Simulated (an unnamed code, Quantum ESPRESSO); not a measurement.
# ZnCd in the L10 ordering: electron–phonon coupling with Quantum ESPRESSO, part 4 of 5

Each step names its level of theory.

So far, highest frequency, solved or plainly interpolated (cm⁻¹): step 4 (second program, linear response: cold smearing of 0.2 eV) 146. The relaxed cell has a = 2.997, c = 4.284 Å (conventional setting).

The structure was built from a prototype and need not be the compound's stable phase.

**6. Second program, linear response: cold smearing of 0.2 eV (run 2)**

Level of this step: DFT PBE, scalar-relativistic, plane waves, GBRV ultrasoft pseudopotentials (Quantum ESPRESSO).

ph.x gives each mode's frequency and linewidth; λ of a mode follows from Gaussian double-delta sums over the k mesh, here at four widths.

Input file ph.in:

```
phonons and couplings
&inputph
   prefix = 'x'
   outdir = './tmp'
   tr2_ph = 1.0d-15
   fildyn = 'x.dyn'
   fildvscf = 'dvscf'
   ldisp = .true.
   nq1 = 2
   nq2 = 2
   nq3 = 2
   electron_phonon = 'simple'
   el_ph_ngauss = 0
   el_ph_sigma = 0.00734986
   el_ph_nsigma = 4
   alpha_mix(1) = 0.5
   amass(1) = 112.414
   amass(2) = 65.38
/
```

Command:

```
$ OMP_NUM_THREADS=1 mpirun -n 4 ph.x -nk 4 -in ph.in > ph.x.log
```

Output:

```text
[banner, memory and clock lines left out]
Program PHONON v.7.5

     ./tmp/x.save/

     IMPORTANT: XC functional enforced from input :
     Exchange-correlation= PBE
                           (   1   4   3   4   0   0   0)
     Any further DFT definition will be discarded
     Please, verify this is what you really want

     G-vector sticks info

     Check: negative core charge=   -0.000002

     negative rho (up, down):  2.083E-02 0.000E+00
     Reading collected, re-writing distributed wavefunctions in ./tmp/

     Dynamical matrices for ( 2, 2, 2)  uniform grid of q-points
     (   6 q-points):
       N         xq(1)         xq(2)         xq(3)
       1   0.000000000   0.000000000   0.000000000
       2   0.000000000   0.000000000  -0.349779663
       3   0.000000000  -0.500000000   0.000000000
       4   0.000000000  -0.500000000  -0.349779663
       5  -0.500000000  -0.500000000   0.000000000
       6  -0.500000000  -0.500000000  -0.349779663

     Number and degeneracy of irreps per q-point
       N         xq(1)         xq(2)         xq(3)   N irreps
       1   0.000000000   0.000000000   0.000000000       4
        1   1   2   2
       2   0.000000000   0.000000000  -0.349779663       4
        1   2   1   2
       3   0.000000000  -0.500000000   0.000000000       6
     No degeneracy
       4   0.000000000  -0.500000000  -0.349779663       6
     No degeneracy
       5  -0.500000000  -0.500000000   0.000000000       4
        1   1   2   2
       6  -0.500000000  -0.500000000  -0.349779663       4
        1   2   1   2

     Saving dvscf to file. Distribute only q points, not irreducible representations.

     Calculation of q =    0.0000000   0.0000000   0.0000000

     phonons and couplings

     bravais-lattice index     =            6
     lattice parameter (alat)  =       5.6634  a.u.
     unit-cell volume          =     259.6619 (a.u.)^3
     number of atoms/cell      =            2
     number of atomic types    =            2
     kinetic-energy cut-off    =      25.0000  Ry
     charge density cut-off    =     200.0000  Ry
     convergence threshold     =      1.0E-15
     beta                      =       0.5000
     number of iterations used =            4
     Exchange-correlation= PBE
                           (   1   4   3   4   0   0   0)

     celldm(1)=    5.66340  celldm(2)=    0.00000  celldm(3)=    1.42947
     celldm(4)=    0.00000  celldm(5)=    0.00000  celldm(6)=    0.00000

     crystal axes: (cart. coord. in units of alat)
               a(1) = (  1.0000  0.0000  0.0000 )
               a(2) = (  0.0000  1.0000  0.0000 )
               a(3) = (  0.0000  0.0000  1.4295 )

     reciprocal axes: (cart. coord. in units 2 pi/alat)
               b(1) = (  1.0000  0.0000  0.0000 )
               b(2) = (  0.0000  1.0000  0.0000 )
               b(3) = (  0.0000  0.0000  0.6996 )

     Atoms inside the unit cell:

     Cartesian axes

     site n.  atom      mass           positions (alat units)
        1  Cd    112.4140   tau(    1) = (    0.00000    0.00000    0.00000  )
        2  Zn     65.3800   tau(    2) = (    0.50000    0.50000    0.71474  )

     Computing dynamical matrix for
                    q = (   0.0000000   0.0000000   0.0000000 )

     17 Sym.Ops. (with q -> -q+G )

     G cutoff =  162.4895  (  12433 G-vectors)     FFT grid: ( 25, 25, 40)
     G cutoff =   81.2448  (   4349 G-vectors)  smooth grid: ( 20, 20, 25)

     number of k points=    60  Marzari-Vanderbilt smearing, width (Ry)=  0.0147

     PseudoPot. # 1 for Cd read from file:
     ./pseudo/Cd.upf
     Pseudo is Ultrasoft + core correction, Zval = 12.0
     Using radial grid of  889 points,  6 beta functions with:
                l(1) =   0
                l(2) =   0
                l(3) =   1
                l(4) =   1
                l(5) =   2
                l(6) =   2
     Q(r) pseudized with  6 coefficients,  rinner =    1.000   1.000   1.000
                                                       1.000   1.000

     PseudoPot. # 2 for Zn read from file:
     ./pseudo/Zn.upf
     Pseudo is Ultrasoft, Zval = 20.0
     Using radial grid of  943 points,  6 beta functions with:
                l(1) =   0
                l(2) =   0
                l(3) =   1
                l(4) =   1
                l(5) =   2
                l(6) =   2
     Q(r) pseudized with  8 coefficients,  rinner =    1.100   1.100   1.100
                                                       1.100   1.100

     Mode symmetry, D_4h(4/mmm) point group:

     Atomic displacements:
     There are    4 irreducible representations

     Representation     1      1 modes -  To be done

     Representation     2      1 modes -  To be done

     Representation     3      2 modes -  To be done

     Representation     4      2 modes -  To be done

     Alpha used in Ewald sum =   1.9000

     negative rho (up, down):  2.083E-02 0.000E+00

     Representation #   1 mode #   1

     Self-consistent Calculation

     Pert. #  1: Fermi energy shift (Ry) =     0.0000E+00     0.0000E+00

      thresh= 1.000E-02 alpha_mix =  0.500 |ddv_scf|^2 =  1.654E-04

     Pert. #  1: Fermi energy shift (Ry) =     0.0000E+00     0.0000E+00

      thresh= 1.286E-03 alpha_mix =  0.500 |ddv_scf|^2 =  1.715E-05

     Pert. #  1: Fermi energy shift (Ry) =     0.0000E+00     0.0000E+00

      thresh= 4.141E-04 alpha_mix =  0.500 |ddv_scf|^2 =  6.136E-08

     Pert. #  1: Fermi energy shift (Ry) =     0.0000E+00     0.0000E+00

      thresh= 2.477E-05 alpha_mix =  0.500 |ddv_scf|^2 =  2.058E-09

     Pert. #  1: Fermi energy shift (Ry) =     0.0000E+00     0.0000E+00

      thresh= 4.536E-06 alpha_mix =  0.500 |ddv_scf|^2 =  3.548E-11

     Pert. #  1: Fermi energy shift (Ry) =     0.0000E+00     0.0000E+00

      thresh= 5.956E-07 alpha_mix =  0.500 |ddv_scf|^2 =  3.667E-12

     Pert. #  1: Fermi energy shift (Ry) =     0.0000E+00     0.0000E+00

      thresh= 1.915E-07 alpha_mix =  0.500 |ddv_scf|^2 =  5.558E-14

     Pert. #  1: Fermi energy shift (Ry) =     0.0000E+00     0.0000E+00

      thresh= 2.358E-08 alpha_mix =  0.500 |ddv_scf|^2 =  6.118E-16

     End of self-consistent calculation

     Convergence has been achieved

     Representation #   2 mode #   2

     Self-consistent Calculation

     Pert. #  1: Fermi energy shift (Ry) =     0.0000E+00     0.0000E+00

      thresh= 1.000E-02 alpha_mix =  0.500 |ddv_scf|^2 =  6.712E-04

     Pert. #  1: Fermi energy shift (Ry) =     0.0000E+00     0.0000E+00

      thresh= 2.591E-03 alpha_mix =  0.500 |ddv_scf|^2 =  5.115E-05

     Pert. #  1: Fermi energy shift (Ry) =     0.0000E+00     0.0000E+00

      thresh= 7.152E-04 alpha_mix =  0.500 |ddv_scf|^2 =  4.241E-06

[...]
./pseudo/Zn.upf
     Pseudo is Ultrasoft, Zval = 20.0
     Using radial grid of  943 points,  6 beta functions with:
[...]
Q(r) pseudized with  8 coefficients,  rinner =    1.100   1.100   1.100
                                                       1.100   1.100

     atomic species   valence    mass     pseudopotential
     Cd               12.00   112.41400     Cd( 1.00)
     Zn               20.00    65.38000     Zn( 1.00)

     16 Sym. Ops., with inversion, found

   Cartesian axes

     site n.     atom                  positions (alat units)
         1        Cd     tau(   1) = (   0.0000000   0.0000000   0.0000000  )
         2        Zn     tau(   2) = (   0.5000000   0.5000000   0.7147357  )

     number of k points=   120  Marzari-Vanderbilt smearing, width (Ry)=  0.0147

     Number of k-points >= 100: set verbosity='high' to print them.

     Dense  grid:    12433 G-vectors     FFT dimensions: (  25,  25,  40)

     Smooth grid:     4349 G-vectors     FFT dimensions: (  20,  20,  25)

     Check: negative core charge=   -0.000002

     The potential is recalculated from file :
     ./tmp/_ph0/x.q_6/x.save/charge-density

     negative rho (up, down):  2.083E-02 0.000E+00
     Starting wfcs are   22 atomic +    4 random wfcs

     Band Structure Calculation
     Davidson diagonalization with overlap

     ethr =  3.13E-11,  avg # of iterations = 19.8

     End of band structure calculation

     Number of k-points >= 100: set verbosity='high' to print the bands.

     the Fermi energy is    11.6411 ev

     Writing config to output data dir ./tmp/_ph0/x.q_6/x.save/ :
     XML data file

     phonons and couplings

     bravais-lattice index     =            6
     lattice parameter (alat)  =       5.6634  a.u.
     unit-cell volume          =     259.6619 (a.u.)^3
     number of atoms/cell      =            2
     number of atomic types    =            2
     kinetic-energy cut-off    =      25.0000  Ry
     charge density cut-off    =     200.0000  Ry
     convergence threshold     =      1.0E-15
     beta                      =       0.5000
     number of iterations used =            4
     Exchange-correlation= PBE
                           (   1   4   3   4   0   0   0)

     celldm(1)=    5.66340  celldm(2)=    0.00000  celldm(3)=    1.42947
     celldm(4)=    0.00000  celldm(5)=    0.00000  celldm(6)=    0.00000

     crystal axes: (cart. coord. in units of alat)
               a(1) = (  1.0000  0.0000  0.0000 )
               a(2) = (  0.0000  1.0000  0.0000 )
               a(3) = (  0.0000  0.0000  1.4295 )

     reciprocal axes: (cart. coord. in units 2 pi/alat)
               b(1) = (  1.0000  0.0000  0.0000 )
               b(2) = (  0.0000  1.0000  0.0000 )
               b(3) = (  0.0000  0.0000  0.6996 )

     Atoms inside the unit cell:

     Cartesian axes

     site n.  atom      mass           positions (alat units)
        1  Cd    112.4140   tau(    1) = (    0.00000    0.00000    0.00000  )
        2  Zn     65.3800   tau(    2) = (    0.50000    0.50000    0.71474  )

     Computing dynamical matrix for
                    q = (  -0.5000000  -0.5000000  -0.3497797 )

     17 Sym.Ops. (with q -> -q+G )

     G cutoff =  162.4895  (  12433 G-vectors)     FFT grid: ( 25, 25, 40)
     G cutoff =   81.2448  (   4349 G-vectors)  smooth grid: ( 20, 20, 25)

     number of k points=   120  Marzari-Vanderbilt smearing, width (Ry)=  0.0147

     PseudoPot. # 1 for Cd read from file:
     ./pseudo/Cd.upf
     Pseudo is Ultrasoft + core correction, Zval = 12.0
     Using radial grid of  889 points,  6 beta functions with:
[...]
l(5) =   2
                l(6) =   2
     Q(r) pseudized with  6 coefficients,  rinner =    1.000   1.000   1.000
                                                       1.000   1.000

     PseudoPot. # 2 for Zn read from file:
     ./pseudo/Zn.upf
     Pseudo is Ultrasoft, Zval = 20.0
     Using radial grid of  943 points,  6 beta functions with:
                l(1) =   0
                l(2) =   0
                l(3) =   1
                l(4) =   1
                l(5) =   2
                l(6) =   2
     Q(r) pseudized with  8 coefficients,  rinner =    1.100   1.100   1.100
                                                       1.100   1.100

     Mode symmetry, D_4h(4/mmm) point group:

     Atomic displacements:
     There are    4 irreducible representations

     Representation     1      1 modes -  To be done

     Representation     2      2 modes -  To be done

     Representation     3      1 modes -  To be done

     Representation     4      2 modes -  To be done

     Alpha used in Ewald sum =   1.9000

     negative rho (up, down):  2.083E-02 0.000E+00

     Representation #   1 mode #   1

     Self-consistent Calculation

[...]
End of self-consistent calculation

     Convergence has been achieved

     Representation #   2 modes #   2   3

     Self-consistent Calculation

[...]
End of self-consistent calculation

     Convergence has been achieved

     Representation #   3 mode #   4

     Self-consistent Calculation

[...]
End of self-consistent calculation

     Convergence has been achieved

     Representation #   4 modes #   5   6

     Self-consistent Calculation

      thresh= 1.000E-02 alpha_mix =  0.500 |ddv_scf|^2 =  3.379E-05

      thresh= 5.813E-04 alpha_mix =  0.500 |ddv_scf|^2 =  1.342E-06

      thresh= 1.158E-04 alpha_mix =  0.500 |ddv_scf|^2 =  5.922E-09

      thresh= 7.695E-06 alpha_mix =  0.500 |ddv_scf|^2 =  5.601E-11

      thresh= 7.484E-07 alpha_mix =  0.500 |ddv_scf|^2 =  5.473E-12

      thresh= 2.339E-07 alpha_mix =  0.500 |ddv_scf|^2 =  1.651E-13

      thresh= 4.064E-08 alpha_mix =  0.500 |ddv_scf|^2 =  1.805E-15

      thresh= 4.249E-09 alpha_mix =  0.500 |ddv_scf|^2 =  3.896E-16

     End of self-consistent calculation

     Convergence has been achieved

     Number of q in the star =    1
     List of q in the star:
          1  -0.500000000  -0.500000000  -0.349779663

     Diagonalizing the dynamical matrix

     q = (   -0.500000000  -0.500000000  -0.349779663 )

 **************************************************************************
     freq (    1) =       1.453656 [THz] =      48.488734 [cm-1]
     freq (    2) =       1.453656 [THz] =      48.488734 [cm-1]
     freq (    3) =       1.716909 [THz] =      57.269926 [cm-1]
     freq (    4) =       2.630089 [THz] =      87.730317 [cm-1]
     freq (    5) =       3.618106 [THz] =     120.687032 [cm-1]
     freq (    6) =       3.618106 [THz] =     120.687032 [cm-1]
 **************************************************************************

     Mode symmetry, D_4h(4/mmm) point group:

     freq (   1-   2) =         48.5  [cm-1]   --> E_g  X_5  M_5
     freq (   3-   3) =         57.3  [cm-1]   --> A_2u X_4' M_4'
     freq (   4-   4) =         87.7  [cm-1]   --> B_2g X_3  M_3
     freq (   5-   6) =        120.7  [cm-1]   --> E_u  X_5' M_5'

     Gaussian Broadening:   0.007 Ry, ngauss=   0
     DOS =  3.055235 states/spin/Ry/Unit Cell at Ef= 11.680154 eV
     double delta at Ef =115.420792
[...]
Gaussian Broadening:   0.015 Ry, ngauss=   0
     DOS =  3.948383 states/spin/Ry/Unit Cell at Ef= 11.664876 eV
     double delta at Ef = 82.136087
[...]
Gaussian Broadening:   0.022 Ry, ngauss=   0
     DOS =  4.452250 states/spin/Ry/Unit Cell at Ef= 11.671538 eV
     double delta at Ef = 75.194692
[...]
lambda(    5)=  0.0223   gamma=    1.24 GHz
     lambda(    6)=  0.0223   gamma=    1.24 GHz

     Gaussian Broadening:   0.029 Ry, ngauss=   0
     DOS =  4.614405 states/spin/Ry/Unit Cell at Ef= 11.674968 eV
     double delta at Ef = 65.950860
     lambda(    1)=  0.3941   gamma=    3.67 GHz
     lambda(    2)=  0.3941   gamma=    3.67 GHz
     lambda(    3)=  0.0637   gamma=    0.83 GHz
     lambda(    4)=  0.0863   gamma=    2.63 GHz
     lambda(    5)=  0.0302   gamma=    1.74 GHz
     lambda(    6)=  0.0302   gamma=    1.74 GHz
```

Numbers from this step:

```
highest frequency, solved or plainly interpolated : 144.9 cm⁻¹
```

As ph.x prints them, no sum rule imposed; at the zone centre the sum is no linewidth. Double-delta sums:

```
 q1   q2   q3  star  mode  omega (meV)  lambda_q, sigma 0.1 eV  lambda_q, sigma 0.2 eV  lambda_q, sigma 0.3 eV  lambda_q, sigma 0.4 eV  half width at sigma 0.2 (meV)
  0    0    0     1     1       -0.858                       0                       0                       0                       0                        2.89e-4
  0    0    0     1     2       -0.858                       0                       0                       0                       0                        2.89e-4
  0    0    0     1     3      -0.6635                       0                       0                       0                       0                              0
  0    0    0     1     4        8.595                  0.1018                  0.3457                  0.3079                  0.2432                        0.02328
  0    0    0     1     5        8.595                  0.1018                  0.3457                  0.3079                  0.2432                        0.02328
  0    0    0     1     6        16.78                       0                       0                 3.00e-4                  0.0046                              0
  0    0  0.5     1     1        4.041                       0                  0.0277                  0.1795                  0.2689                        4.14e-4
  0    0  0.5     1     2        4.041                       0                  0.0277                  0.1795                  0.2689                        4.14e-4
  0    0  0.5     1     3        5.145                       0                  0.0292                  0.1958                  0.3018                        7.03e-4
  0    0  0.5     1     4        5.145                       0                  0.0292                  0.1958                  0.3018                        7.03e-4
  0    0  0.5     1     5        9.745                       0                  0.0027                  0.0312                  0.0798                        2.48e-4
  0    0  0.5     1     6        11.84                       0                 8.00e-4                  0.0201                  0.0666                        8.27e-5
  0  0.5    0     2     1        3.395                       0                  0.0386                  0.1454                  0.2111                        4.14e-4
  0  0.5    0     2     2        6.786                       0                  0.0014                  0.0079                   0.017                        4.14e-5
  0  0.5    0     2     3        7.043                       0                  0.0051                  0.0283                  0.0668                        2.48e-4
  0  0.5    0     2     4        8.527                 2.00e-4                  0.2989                  0.4814                  0.4782                        0.01981
  0  0.5    0     2     5        10.94                       0                  0.0011                  0.0164                  0.0555                        1.24e-4
  0  0.5    0     2     6        16.62                       0                  0.0372                  0.0616                  0.0631                       0.009388
  0  0.5  0.5     2     1       -5.625                       0                 -0.0371                 -0.1475                 -0.2373                       0.001075
  0  0.5  0.5     2     2        4.833                       0                   0.005                  0.0133                   0.017                        1.24e-4
  0  0.5  0.5     2     3        6.867                       0                  0.0069                  0.0236                  0.0328                        2.89e-4
  0  0.5  0.5     2     4        9.408                       0                  0.0036                   0.019                  0.0335                        2.89e-4
  0  0.5  0.5     2     5         13.2                       0                  0.0238                   0.096                  0.1607                       0.003805
  0  0.5  0.5     2     6        17.97                       0                  0.0177                  0.0447                  0.0607                       0.005211
0.5  0.5    0     1     1       -1.384                       0                       0                       0                       0                        0.03619
0.5  0.5    0     1     2       -1.384                       0                       0                       0                       0                        0.03619
0.5  0.5    0     1     3        4.807                       0                 6.00e-4                  0.0251                  0.0723                              0
0.5  0.5    0     1     4         10.5                       0                  0.0023                  0.0235                  0.0409                        2.48e-4
0.5  0.5    0     1     5        15.49                  0.0813                  0.2902                  0.2431                  0.1958                        0.06352
0.5  0.5    0     1     6        15.49                  0.0813                  0.2902                  0.2431                  0.1958                        0.06352
0.5  0.5  0.5     1     1        6.012                  0.0334                  0.0681                  0.2877                  0.3941                       0.002233
0.5  0.5  0.5     1     2        6.012                  0.0334                  0.0681                  0.2877                  0.3941                       0.002233
0.5  0.5  0.5     1     3        7.101                       0                  0.0089                  0.0465                  0.0637                        4.14e-4
0.5  0.5  0.5     1     4        10.88                       0                  0.0089                  0.0585                  0.0863                        9.51e-4
0.5  0.5  0.5     1     5        14.96                   0.006                  0.0065                  0.0223                  0.0302                       0.001323
0.5  0.5  0.5     1     6        14.96                   0.006                  0.0065                  0.0223                  0.0302                       0.001323
```

Between step 4 and this run (cutoff 340.142 eV) the value for the highest frequency, solved or plainly interpolated moves from 146 cm⁻¹ to 145 cm⁻¹.

(Continued in part 5 of 5.)

[Logs are printed without paths, hosts, clocks, repeated set-up lines and the standing remarks that a program may print on its own settings, such as how far it seeks lower states.]

[Hosts, paths, dates, database ids (printed as entryN), source tags and the programs' standing remarks are cut or masked in the printed files.]
